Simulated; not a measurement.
**Deformation potentials of Zr2CO2 (MXene monolayer) by GW**

Aim: how the gap of Zr2CO2 (MXene monolayer) follows strain, by a semilocal functional, a hybrid and G0W0.

Program: an electronic-structure code. Level of theory: a semilocal functional, HSE06 and G0W0, plane waves, PAW. Results are calculated unless marked as measured.

## Step 1: The starting structure

The cell holds 5 atoms: 1 C, 2 Zr and 2 O. Cell: a = 3.307 Å, b = 3.307 Å, c = 32.500 Å, α = 90.0°, β = 90.0°, γ = 120.0°. Vacuum lies along c.

The cell is a database's relaxed one; the positions were relaxed with PBE. The runs that relaxed it are not among those shown. The Coulomb interaction is cut off across the vacuum.

## Step 2: Unstrained: PBE

This step: DFT, PBE, plane waves, PAW; PAW set soft_1.

File input.yaml:

```yaml
crystal:
  lattice:
    - [3.3074549775, 0.0, 0.0]
    - [-1.6537274887, 2.8643400324, 0.0]
    - [0.0, 0.0, 32.5]
  atoms:
    - { symbol: C, position: [0.0, 0.0, 0.5] }
    - { symbol: Zr, position: [0.3333333333, 0.6666666667, 0.5429937156] }
    - { symbol: Zr, position: [0.6666666667, 0.3333333333, 0.4570062844] }
    - { symbol: O, position: [0.6666666667, 0.3333333333, 0.571238999] }
    - { symbol: O, position: [0.3333333333, 0.6666666667, 0.428761001] }
  periodic: [true, true, false]
kpoints:
  mp_grid: { grid: [6, 6, 1] }
  band_path:
    path: [[0.0, 0.0, 0.0], [0.5, 0.0, 0.0], [0.3333333333, 0.3333333333, 0.0]]
    npoints: 1
hamiltonian:
  xc: pbe
  pseudopotentials: { kind: paw, paw: { folder: soft_1 } }
scf:
  occupations: { method: fermi_dirac, width: 0.02 }
  n_extra_bands: 5
output:
  eigenvalues: true
```

The run is started by

```
dft run input.yaml --threads 8 --pin off --max-ram 17510MiB --backend cpu --events-out ev --progress --plain --runs-dir out
```

Numbers of over 12 decimals in the logs are rounded to 6 here.

The program printed:

```text
scf.n_extra_bands = 5 over 20 filled bands (N_el = 40.0): the run solves 25 bands
Engine: dft, aarch64-unknown-linux-gnu
Pseudopotentials: kind: paw
Pseudopotential: C, paw, valence charge 4, recommended cutoff 420 eV (normal), soft_1/C.paw
Pseudopotential: Zr, paw, valence charge 12, recommended cutoff 420 eV (normal), soft_1/Zr.paw
Pseudopotential: O, paw, valence charge 6, recommended cutoff 420 eV (normal), soft_1/O.paw
Functional definition: PBE
  parameter kappa = 0.804
  parameter beta = 0.066725
  exchange = pbe_x(kappa = kappa, mu = beta*pi^2/3)
  correlation = pbe_c(beta = beta)
Crystal: 5 atoms, lattice volume = 307.894 Å³
Basis set: ecut = 420 eV, 6121 PW (Γ)
Bands: 25, of which v1, the nominal top of the filled ones, is band 20 counted from 1 (19 counted from 0)
Symmetry: 12 space group operations
Space group: P-3m1 (ITA 164), of the structure as read, at distance tolerance 6.8e-5 Å
k-points: 7 of 36
Non-local potential: C, projectors of the file, l = 0: 2, l = 1: 2, l = 2: 1
Non-local potential: Zr, projectors of the file, l = 0: 3, l = 1: 2, l = 2: 2, l = 3: 1
Non-local potential: O, projectors of the file, l = 0: 2, l = 1: 2, l = 2: 1
PAW form: soft (Blöchl's): semilocal exchange-correlation on the pseudo side does not see the compensation charge
PAW one-centre angular grid: C, 110 points (default); XC on 64 Gauss nodes
PAW one-centre angular grid: Zr, 590 points (default); XC on 64 Gauss nodes
PAW one-centre angular grid: O, 110 points (default); XC on 64 Gauss nodes
Initial density: superposition of atomic densities (neutral atoms: chi_scale 0, normalization atom)
Initial wavefunctions: pseudopotential atomic-orbital guess
Functional: x = pbe(κ = 0.804, μ = 0.219515), c = pbe(β = 0.066725)
SCF iter   1: F=—  HF=-9766.287268 eV  |F-HF|=—  |Δ(HF+E_count)|=         —  Δρ=7.95e-2  dr2=2.53e1  ethr=3.10e-3  ⟨swp⟩=12.4  Hψ=1357  notcnv=0
preconditioner: auto → Resta (q_TF=auto, 1.942 Å⁻¹)  ε∞=1.5  [insulator: Δε(μ)=3.112 eV  Ē_g=17.359 eV  σ=0.020 eV  W_gap=1.00  n_scr=20 (ndim 8)  ℏωp=12.7 eV  f_vac=0.744  D(μ)=0.00/eV (n_scr^D=0)  ε∞_Penn≈1.5  vacuum switching on, ρ_ref=2.2e-2 e/Å³]
SCF iter   2: F=—  HF=-9761.485799 eV  |F-HF|=—  |Δ(HF+E_count)|=    4.80e0  Δρ=5.65e-2  dr2=8.31e0  ethr=3.10e-3  ⟨swp⟩=5.3  Hψ=627  notcnv=0  defer=7
SCF iter   3: F=—  HF=-9759.763175 eV  |F-HF|=—  |Δ(HF+E_count)|=    1.72e0  Δρ=1.25e-2  dr2=4.76e-1  ethr=3.10e-3  ⟨swp⟩=6.7  Hψ=612  notcnv=0  defer=2
SCF iter   4: F=—  HF=-9759.758640 eV  |F-HF|=—  |Δ(HF+E_count)|=   4.54e-3  Δρ=1.05e-2  dr2=4.33e-1  ethr=1.19e-3  ⟨swp⟩=3.6  Hψ=368  notcnv=0  defer=2
SCF iter   5: F=—  HF=-9759.694834 eV  |F-HF|=—  |Δ(HF+E_count)|=   6.38e-2  Δρ=2.46e-3  dr2=1.83e-2  ethr=1.08e-3  ⟨swp⟩=2.7  Hψ=312  notcnv=0  defer=7
SCF iter   6: F=—  HF=-9759.694603 eV  |F-HF|=—  |Δ(HF+E_count)|=   2.31e-4  Δρ=8.14e-4  dr2=1.48e-3  ethr=4.57e-5  ⟨swp⟩=3.4  Hψ=397  notcnv=0  defer=7
SCF iter   7: F=—  HF=-9759.694835 eV  |F-HF|=—  |Δ(HF+E_count)|=   2.32e-4  Δρ=6.74e-4  dr2=9.15e-4  ethr=3.70e-6  ⟨swp⟩=3.3  Hψ=402  notcnv=0  defer=7
SCF iter   8: F=—  HF=-9759.694643 eV  |F-HF|=—  |Δ(HF+E_count)|=   1.92e-4  Δρ=3.26e-4  dr2=2.12e-4  ethr=2.29e-6  ⟨swp⟩=2.3  Hψ=270  notcnv=0  defer=7
SCF iter   9: F=—  HF=-9759.694593 eV  |F-HF|=—  |Δ(HF+E_count)|=   5.01e-5  Δρ=7.39e-5  dr2=1.13e-5  ethr=5.31e-7  ⟨swp⟩=3.4  Hψ=358  notcnv=0  defer=7
SCF iter  10: F=—  HF=-9759.694408 eV  |F-HF|=—  |Δ(HF+E_count)|=   1.86e-4  Δρ=9.17e-6  dr2=1.31e-7  ethr=2.83e-8  ⟨swp⟩=3.1  Hψ=373  notcnv=0  defer=7
SCF iter  11: F=-9759.694408 eV  HF=-9759.694408 eV  |F-HF|=9.21e-9  |Δ(HF+E_count)|=   2.42e-8  Δρ=1.26e-6  dr2=1.08e-8  ethr=2.50e-10  ⟨swp⟩=15.1  Hψ=1015  notcnv=0
SCF 1 converged in 11 iterations: F = -9759.694408 eV  dr2 = 1.08e-8
[...]
NSCF: frozen V_eff on 3 k-points
SCF converged after 11 iterations
Free energy (F): -9759.694408 eV
Harris-Foulkes:  -9759.694408 eV  (|F-HF|=9.21e-9)
Internal energy: -9759.694408 eV  (E = F + TS)
E sigma→0 (E₀):  -9759.694408 eV
Fermi energy:    -4.839137 eV
--- Per-component energies (eV) ---
  E_band       = -882.683245
  E_kinetic    = 1055.709484
  E_local      = -95582.505183  (includes V_loc(G=0)·N_el)
  E_nonlocal   = 272.440398
  E_hartree    = 47130.942223
  E_xc         = -502.265082
  E_vxc        = -609.638129  (∫ρ·V_xc dr)
  E_paw        = -6351.165215  (= ΣΔE_a)
  E_vpaw       = -280.563121  (= ΣTr[D̂ρ^β])
  E_aug_tail   = 0.001501  (compensation charges beyond the density's cutoff)
  E_ewald      = 44217.147468
  E_smearing   = -0.000000  (= −TS)
  E_closure    = -0.000000  (closes the sum)
  Σ components = -9759.694408   (vs F -9759.694408, Δ=0.00e0)
--- Band table (eV; the first three rows and the last of 7) ---
  k-point 0: bands = [... 16 lower, -9.4607, -6.4947, -5.3158, -5.3158, -3.4911, -3.4911, -3.0568, -2.0853, ... 1 higher]
  k-point 1: bands = [... 16 lower, -9.1280, -6.8394, -6.2107, -6.0056, -3.7987, -2.6418, -2.5300, -1.8076, ... 1 higher]
  k-point 2: bands = [... 16 lower, -9.0698, -7.7821, -6.6402, -6.4095, -4.1828, -2.0520, -1.8254, -1.3414, ... 1 higher]
  k-point 6: bands = [... 16 lower, -8.9676, -7.5816, -7.5478, -7.5478, -3.1960, -2.2867, -2.2867, -1.4735, ... 1 higher]
```

Wall time 1.1 s (8 threads of Arm Neoverse V1, shared host); peak memory 0.62 GiB; 7.3 s of CPU time.

Reading the cycles: dr2 is the Hartree energy of the density residual (eV), the measure of convergence; HF is the Harris–Foulkes estimate of the energy, which meets the free energy F at convergence.

This step gave:

| Item | Value |
| --- | --- |
| gap | 0.9614 eV |
| valence top at | Γ |
| conduction bottom at | M |
| least direct gap | 1.825 eV |
| cell height | 32.5 Å |
| thickness between outer atoms | 4.631 Å |
| ionisation potential (top face) | 5.315 eV |
| electron affinity (top face) | 4.354 eV |

The gap is indirect, with the least direct gap 0.86 eV higher.

## Step 3: Unstrained: G0W0

Now the one-shot GW correction: screening in the RPA, then the self-energy of the levels asked for. This step takes PAW set soft_1 files.

This step: G0W0 on PBE, plane waves, PAW; PAW set soft_1.

input.yaml, the sections that differ from step 2:

```yaml
kpoints:
  mp_grid: { grid: [6, 6, 1] }
scf:
  occupations: { method: fixed }
gw:
  n_empty_bands: 324
  ecut_chi: 60.0
  qp_bands: [v2, c2]
  qp_kpoints: band_edges
  screening: { model: contour_deformation }
# crystal, hamiltonian: as in step 2
# output: removed
```

The program printed:

```text
[...]
Crystal: 5 atoms, lattice volume = 307.894 Å³
Basis set: ecut = 420 eV, 6121 PW (Γ)
Bands: 25, of which v1, the nominal top of the filled ones, is band 20 counted from 1 (19 counted from 0)
Symmetry: 12 space group operations
[...]
k-points: 7 of 36
[...]
SCF iter   1: F=—  HF=-9766.286717 eV  |F-HF|=—  |Δ(HF+E_count)|=         —  Δρ=7.96e-2  dr2=2.53e1  ethr=3.10e-3  ⟨swp⟩=7.3  Hψ=1070  notcnv=0  defer=19
[...]
SCF iter  10: F=-9759.694408 eV  HF=-9759.694408 eV  |F-HF|=2.46e-8  |Δ(HF+E_count)|=   6.27e-7  Δρ=3.42e-6  dr2=3.32e-8  ethr=2.50e-10  ⟨swp⟩=16.9  Hψ=1308  notcnv=0
SCF 1 converged in 10 iterations: F = -9759.694408 eV  dr2 = 3.32e-8
[...]
NSCF: frozen V_eff on 7 k-points
G₀W₀ screening: q 1/7
[... further progress lines ...]
SCF converged after 10 iterations
Free energy (F): -9759.694408 eV
[...]
Internal energy: -9759.694408 eV  (E = F + TS)
E sigma→0 (E₀):  -9759.694408 eV
Fermi energy:    -5.315496 eV
[...]
--- Band table (eV; the first three rows and the last of 7) ---
  k-point 0: bands = [... 16 lower, -9.4605, -6.4945, -5.3155, -5.3155, -3.4909, -3.4909, -3.0566, -2.0851, ... 1 higher]
  k-point 1: bands = [... 16 lower, -9.1278, -6.8391, -6.2105, -6.0054, -3.7985, -2.6416, -2.5298, -1.8074, ... 1 higher]
  k-point 2: bands = [... 16 lower, -9.0696, -7.7819, -6.6399, -6.4092, -4.1826, -2.0519, -1.8252, -1.3412, ... 1 higher]
  k-point 6: bands = [... 16 lower, -8.9674, -7.5813, -7.5476, -7.5476, -3.1958, -2.2865, -2.2865, -1.4733, ... 1 higher]
--- G₀W₀: contour deformation, 7 samples at zero and on the imaginary axis and 2 off it, 36 q-points, 324 empty bands' worth ---
  eigenvalues of the whole cell's RPA ε∞ on this k-mesh (on a slab, of 1 + 4πα/V) = 1.1672, 3.7643, 3.7643; static W/v taken at q = 0 is 0.471598
  gw.qp_kpoints: band_edges: 5 of 7 stored k-points solved, in 1 pass; an edge of the gap read off the rows below is read off those points alone
    valence top: of the k-points left out ik 4 came nearest to being solved in a further pass, in band 20 (counted from 1, as in the quasiparticle table): it holds the edge there only if its correction is more favourable than any solved in that band by at least 1.116 eV; those differ by 0.192 eV
    conduction bottom: of the k-points left out ik 4 came nearest to being solved in a further pass, in band 21 (counted from 1, as in the quasiparticle table): it holds the edge there only if its correction is more favourable than any solved in that band by at least 0.686 eV; those differ by 0.169 eV
    ik  band        ε_KS         Σx   Σc(E_QP)       V_xc       Z   E_QP_lin       E_QP  E_QP is
     0    19     -5.3155   -18.6401     1.8840   -16.8066  0.7254    -5.2650    -5.2649  root
     0    20     -5.3155   -18.6401     1.8840   -16.8066  0.7254    -5.2650    -5.2649  root
     0    21     -3.4909   -11.0161    -4.7181   -16.6737  0.7350    -2.5088    -2.5514  root
     0    22     -3.4909   -11.0161    -4.7181   -16.6737  0.7350    -2.5088    -2.5514  root
     1    19     -6.2105   -19.9731     2.8074   -17.0616  0.7157    -6.3149    -6.3146  root
     1    20     -6.0054   -17.8148     1.6593   -16.1535  0.7230    -6.0074    -6.0074  root
     1    21     -3.7985   -11.2104    -4.2358   -16.3171  0.7361    -2.8945    -2.9277  root
     1    22     -2.6416   -11.4798    -4.8938   -17.3509  0.7190    -1.6135    -1.6645  root
[...]
6    19     -7.5476   -20.6377     3.3006   -17.1957  0.6939    -7.6898    -7.6890  root
     6    20     -7.5476   -20.6377     3.3006   -17.1957  0.6939    -7.6898    -7.6890  root
     6    21     -3.1958   -11.3588    -4.7296   -17.0692  0.7286    -2.1660    -2.2149  root
     6    22     -2.2865   -10.3155    -5.2391   -16.4950  0.7183    -1.2977    -1.3461  root
```

The job ended after 49 s (8 threads; peak memory 2.9 GiB; 6.1 min of CPU time).

Numbers from this step:

```yaml
bands_summed: 344
plane_waves_in_the_screening_matrix: 317
q_points_in_the_mesh: 36
g0w0_gap_on_the_mesh: 1.723 eV
k_of_the_valence_top: 0, 0, 0
k_of_the_conduction_bottom: 0, -0.5, 0
starting_gap_on_the_mesh: 0.9613 eV
z_at_the_valence_top: 0.7254
z_at_the_conduction_bottom: 0.7351
least_direct_g0w0_gap_on_the_computed_points: 2.714 eV
```

The gap on the mesh goes from 0.96 eV to 1.72 eV, a correction of +0.76 eV. Between the two edge states, bare exchange in place of the xc potential would open the gap by 6.04 eV, and correlation takes back 5.28 eV.

## Step 4: Unstrained: PBE+SOC

The many-body steps leave out spin-orbit coupling, so its effect is taken from a two-component run, with twice the bands.

This step: DFT, PBE with spin-orbit coupling, plane waves, PAW; PAW set soft_1.

Changes to input.yaml since step 3:

```diff
@@ -14,12 +14,15 @@
   mp_grid: { grid: [6, 6, 1] }
+  band_path:
+    path: [[0.0, 0.0, 0.0], [0.5, 0.0, 0.0], [0.3333333333, 0.3333333333, 0.0]]
+    npoints: 1
 hamiltonian:
   xc: pbe
-  pseudopotentials: { kind: paw, paw: { folder: soft_1 } }
+  pseudopotentials: { kind: paw_fr, paw: { folder: soft_1 } }
 scf:
-  occupations: { method: fixed }
-gw:
-  n_empty_bands: 324
-  ecut_chi: 60.0
-  qp_bands: [v2, c2]
-  qp_kpoints: band_edges
-  screening: { model: contour_deformation }
+  occupations: { method: fermi_dirac, width: 0.02 }
+  n_extra_bands: 10
+magnetization:
+  noncollinear: true
+  spin_orbit: true
+output:
+  eigenvalues: true
```

The program printed:

```text
[...]
non-collinear run that drives no moment, with spin-orbit: no starting moment large enough to seed its density (crystal.atoms[].spin), no starting occupations that ask for one, no magnetisation constraint and no magnetic field, so the semilocal B_xc is pinned to zero
Crystal: 5 atoms, lattice volume = 307.894 Å³
Basis set: ecut = 420 eV, 6121 PW (Γ)
Bands: 50, of which v1, the nominal top of the filled ones, is band 40 counted from 1 (39 counted from 0)
Symmetry: 12 space group operations + 12 with time reversal
[...]
k-points: 7 of 36
Projection manifold: j_resolved (fully-relativistic pseudo-atomic orbitals)
[...]
SCF iter   1: F=—  HF=-9768.006880 eV  |F-HF|=—  |Δ(HF+E_count)|=         —  Δρ=7.95e-2  dr2=2.53e1  dr2_m=0.00e0 (ungated)  ethr=3.10e-3  |M|=0.00e0 ∫|m|=0.00e0 μB  |m|>n=0.0e0 m-floor=0.0e0 τ_xc=0.0e0  β_m=0.30  ⟨swp⟩=11.6  Hψ=1286  notcnv=0
[...]
spin=Noncollinear: Resta preconditioning applied to the charge; magnetization (m_x, m_y, m_z) channels mix plain (no charge-response kernel on spin).
SCF iter   2: F=—  HF=-9761.653813 eV  |F-HF|=—  |Δ(HF+E_count)|=    6.35e0  Δρ=1.89e-2  dr2=1.25e0  dr2_m=0.00e0 (ungated)  ethr=3.10e-3  |M|=0.00e0 ∫|m|=0.00e0 μB  |m|>n=0.0e0 m-floor=0.0e0 τ_xc=0.0e0  β_m=0.32  ⟨swp⟩=5.9  Hψ=605  notcnv=0  defer=30
[...]
SCF iter  10: F=-9761.406188 eV  HF=-9761.406188 eV  |F-HF|=8.55e-9  |Δ(HF+E_count)|=   4.33e-8  Δρ=1.65e-6  dr2=1.08e-8  dr2_m=0.00e0 (ungated)  ethr=2.50e-10  |M|=0.00e0 ∫|m|=0.00e0 μB  |m|>n=0.0e0 m-floor=0.0e0 τ_xc=0.0e0  ⟨swp⟩=19.6  Hψ=897  notcnv=0
SCF 1 converged in 10 iterations: F = -9761.406188 eV  dr2 = 1.08e-8
[...]
SCF converged after 10 iterations
Magnetization: |M| = 0.0000 μB,  M = (+0.0000, +0.0000, +0.0000) μB
Absolute magnetization: 0.0000 μB (∫|m|)
  site 0: m = (+0.0000, +0.0000, +0.0000) μB, |m| = 0.0000 μB  (R = 0.98 Å)
  site 1: m = (+0.0000, +0.0000, +0.0000) μB, |m| = 0.0000 μB  (R = 0.87 Å)
  site 2: m = (+0.0000, +0.0000, +0.0000) μB, |m| = 0.0000 μB  (R = 0.87 Å)
  site 3: m = (+0.0000, +0.0000, +0.0000) μB, |m| = 0.0000 μB  (R = 0.87 Å)
  site 4: m = (+0.0000, +0.0000, +0.0000) μB, |m| = 0.0000 μB  (R = 0.87 Å)
Free energy (F): -9761.406188 eV
[...]
Internal energy: -9761.406188 eV  (E = F + TS)
E sigma→0 (E₀):  -9761.406188 eV
Fermi energy:    -4.835769 eV
[...]
--- Band table (eV; the first three rows and the last of 7) ---
  k-point 0: bands = [... 36 lower, -5.3320, -5.3320, -5.2996, -5.2996, -3.4949, -3.4949, -3.4891, -3.4891, ... 6 higher]
  k-point 1: bands = [... 36 lower, -6.2113, -6.2113, -6.0046, -6.0046, -3.7981, -3.7981, -2.6432, -2.6432, ... 6 higher]
  k-point 2: bands = [... 36 lower, -6.6428, -6.6428, -6.4051, -6.4051, -4.1819, -4.1819, -2.0527, -2.0527, ... 6 higher]
  k-point 6: bands = [... 36 lower, -7.5535, -7.5535, -7.5196, -7.5196, -3.1949, -3.1949, -2.2863, -2.2863, ... 6 higher]
```

Run time: 6.5 s. Hardware: 8 threads; peak memory 1.6 GiB; 48 s of CPU time.

This step gave:

```
gap                             : 0.9460 eV
valence top at                  : Γ
conduction bottom at            : M
least direct gap                : 1.805 eV
cell height                     : 32.5 Å
thickness between outer atoms   : 4.631 Å
ionisation potential (top face) : 5.299 eV
electron affinity (top face)    : 4.353 eV
```

The gap stands −0.02 eV against PBE.

## Step 5: Unstrained: HSE06

The screened hybrid is the usual rung above semilocal functionals: a quarter of exact exchange, cut off beyond a few ångström.

This step: DFT, HSE06, plane waves, PAW; PAW set soft_1.

Changes to input.yaml since step 4:

```diff
@@ -18,10 +18,7 @@
 hamiltonian:
-  xc: pbe
-  pseudopotentials: { kind: paw_fr, paw: { folder: soft_1 } }
+  xc: hse06
+  pseudopotentials: { kind: paw, paw: { folder: soft_1 } }
 scf:
-  occupations: { method: fermi_dirac, width: 0.02 }
-  n_extra_bands: 10
-magnetization:
-  noncollinear: true
-  spin_orbit: true
+  occupations: { method: fixed }
+  n_extra_bands: 5
 output:
```

The program printed:

```text
[...]
davidson cushion auto → on  (no smearing: the cushion is to keep the highest requested band from converging to the state above it; pin scf.eigensolver.cushion to override)
Crystal: 5 atoms, lattice volume = 307.894 Å³
Basis set: ecut = 420 eV, 6121 PW (Γ)
Bands: 25, of which v1, the nominal top of the filled ones, is band 20 counted from 1 (19 counted from 0)
Symmetry: 12 space group operations
[...]
k-points: 7 of 36
[...]
iter 1 solved again at ethr=6.44e-2 eV; its pass at ethr=1.00e-1 eV (dr2=2.58e1 eV) is discarded
[...]
SCF iter   8: F=-9759.697651 eV  HF=-9759.697712 eV  |F-HF|=6.07e-5  |Δ(HF+E_count)|=   6.14e-5  Δρ=1.55e-4  dr2=7.41e-5  ethr=7.36e-7  ⟨swp⟩=3.1  Hψ=434  notcnv=0
SCF 1 stopped early in 8 iterations: F = -9759.697651 eV  dr2 = 7.41e-5
[...]
hybrid SCF converged: 2 outer / 11 inner (+8 warm-up), last move |dexx| = 1.25e-6 eV, tail = 2.20e-8 eV
Stability not checked: this state was not tested for a lower state beside it, because the functional holds exact exchange (a hybrid, or Hartree-Fock), whose exchange loop this test does not read (fock_operator; see scf.lower_state_search)
Free energy (F): -9764.186740 eV
Frozen-core exchange: fock
[...]
Internal energy: -9764.186740 eV  (E = F + TS)
E sigma→0 (E₀):  -9764.186740 eV
Fermi energy:    -5.851379 eV
[...]
--- Band table (eV; the first three rows and the last of 7) ---
  k-point 0: bands = [... 16 lower, -10.6631, -7.2240, -5.8514, -5.8514, -3.1151, -3.1151, -2.7308, -1.5056, ... 1 higher]
  k-point 1: bands = [... 16 lower, -10.3227, -7.4868, -6.9555, -6.5625, -3.4914, -2.1906, -2.1071, -1.2535, ... 1 higher]
  k-point 2: bands = [... 16 lower, -10.2797, -8.6556, -7.4080, -7.0568, -3.9610, -1.5076, -1.2733, -0.7597, ... 1 higher]
  k-point 6: bands = [... 16 lower, -10.1842, -8.4366, -8.4366, -8.4304, -2.7781, -1.7712, -1.7712, -0.8786, ... 1 higher]
  the weakly bound empty levels are not read free of the cell's end (exact_exchange)
```

It took 33 s on 8 threads; peak memory 4.4 GiB; 3.8 min of CPU time.

This step gave:

| Item | Value |
| --- | --- |
| gap | 1.688 eV |
| valence top at | Γ |
| conduction bottom at | M |
| least direct gap | 2.736 eV |
| cell height | 32.5 Å |
| thickness between outer atoms | 4.631 Å |
| ionisation potential (top face) | 5.851 eV |
| electron affinity (top face) | 4.163 eV |
| exact-exchange fraction | 0.25 |

The gap stands +0.73 eV against PBE.

(Continued in part 2 of 3.)

[Paths, hosts, dates, memory and timing lines, banners, echoed tables and standing remarks are left out of the program output.]

[Logs are printed without paths, hosts, clocks, repeated set-up lines and the standing remarks that a program may print on its own settings, such as how far it seeks lower states.]

[Runs of the session that timed out or met a known fault of the program may be left out.]

[Cells called generated may have been cut or substituted from an entry of the Crystallography Open Database or the Materials Project.]

[Hosts, paths, dates, database ids (printed as entryN), source tags and the programs' standing remarks are cut or masked in the printed files.]
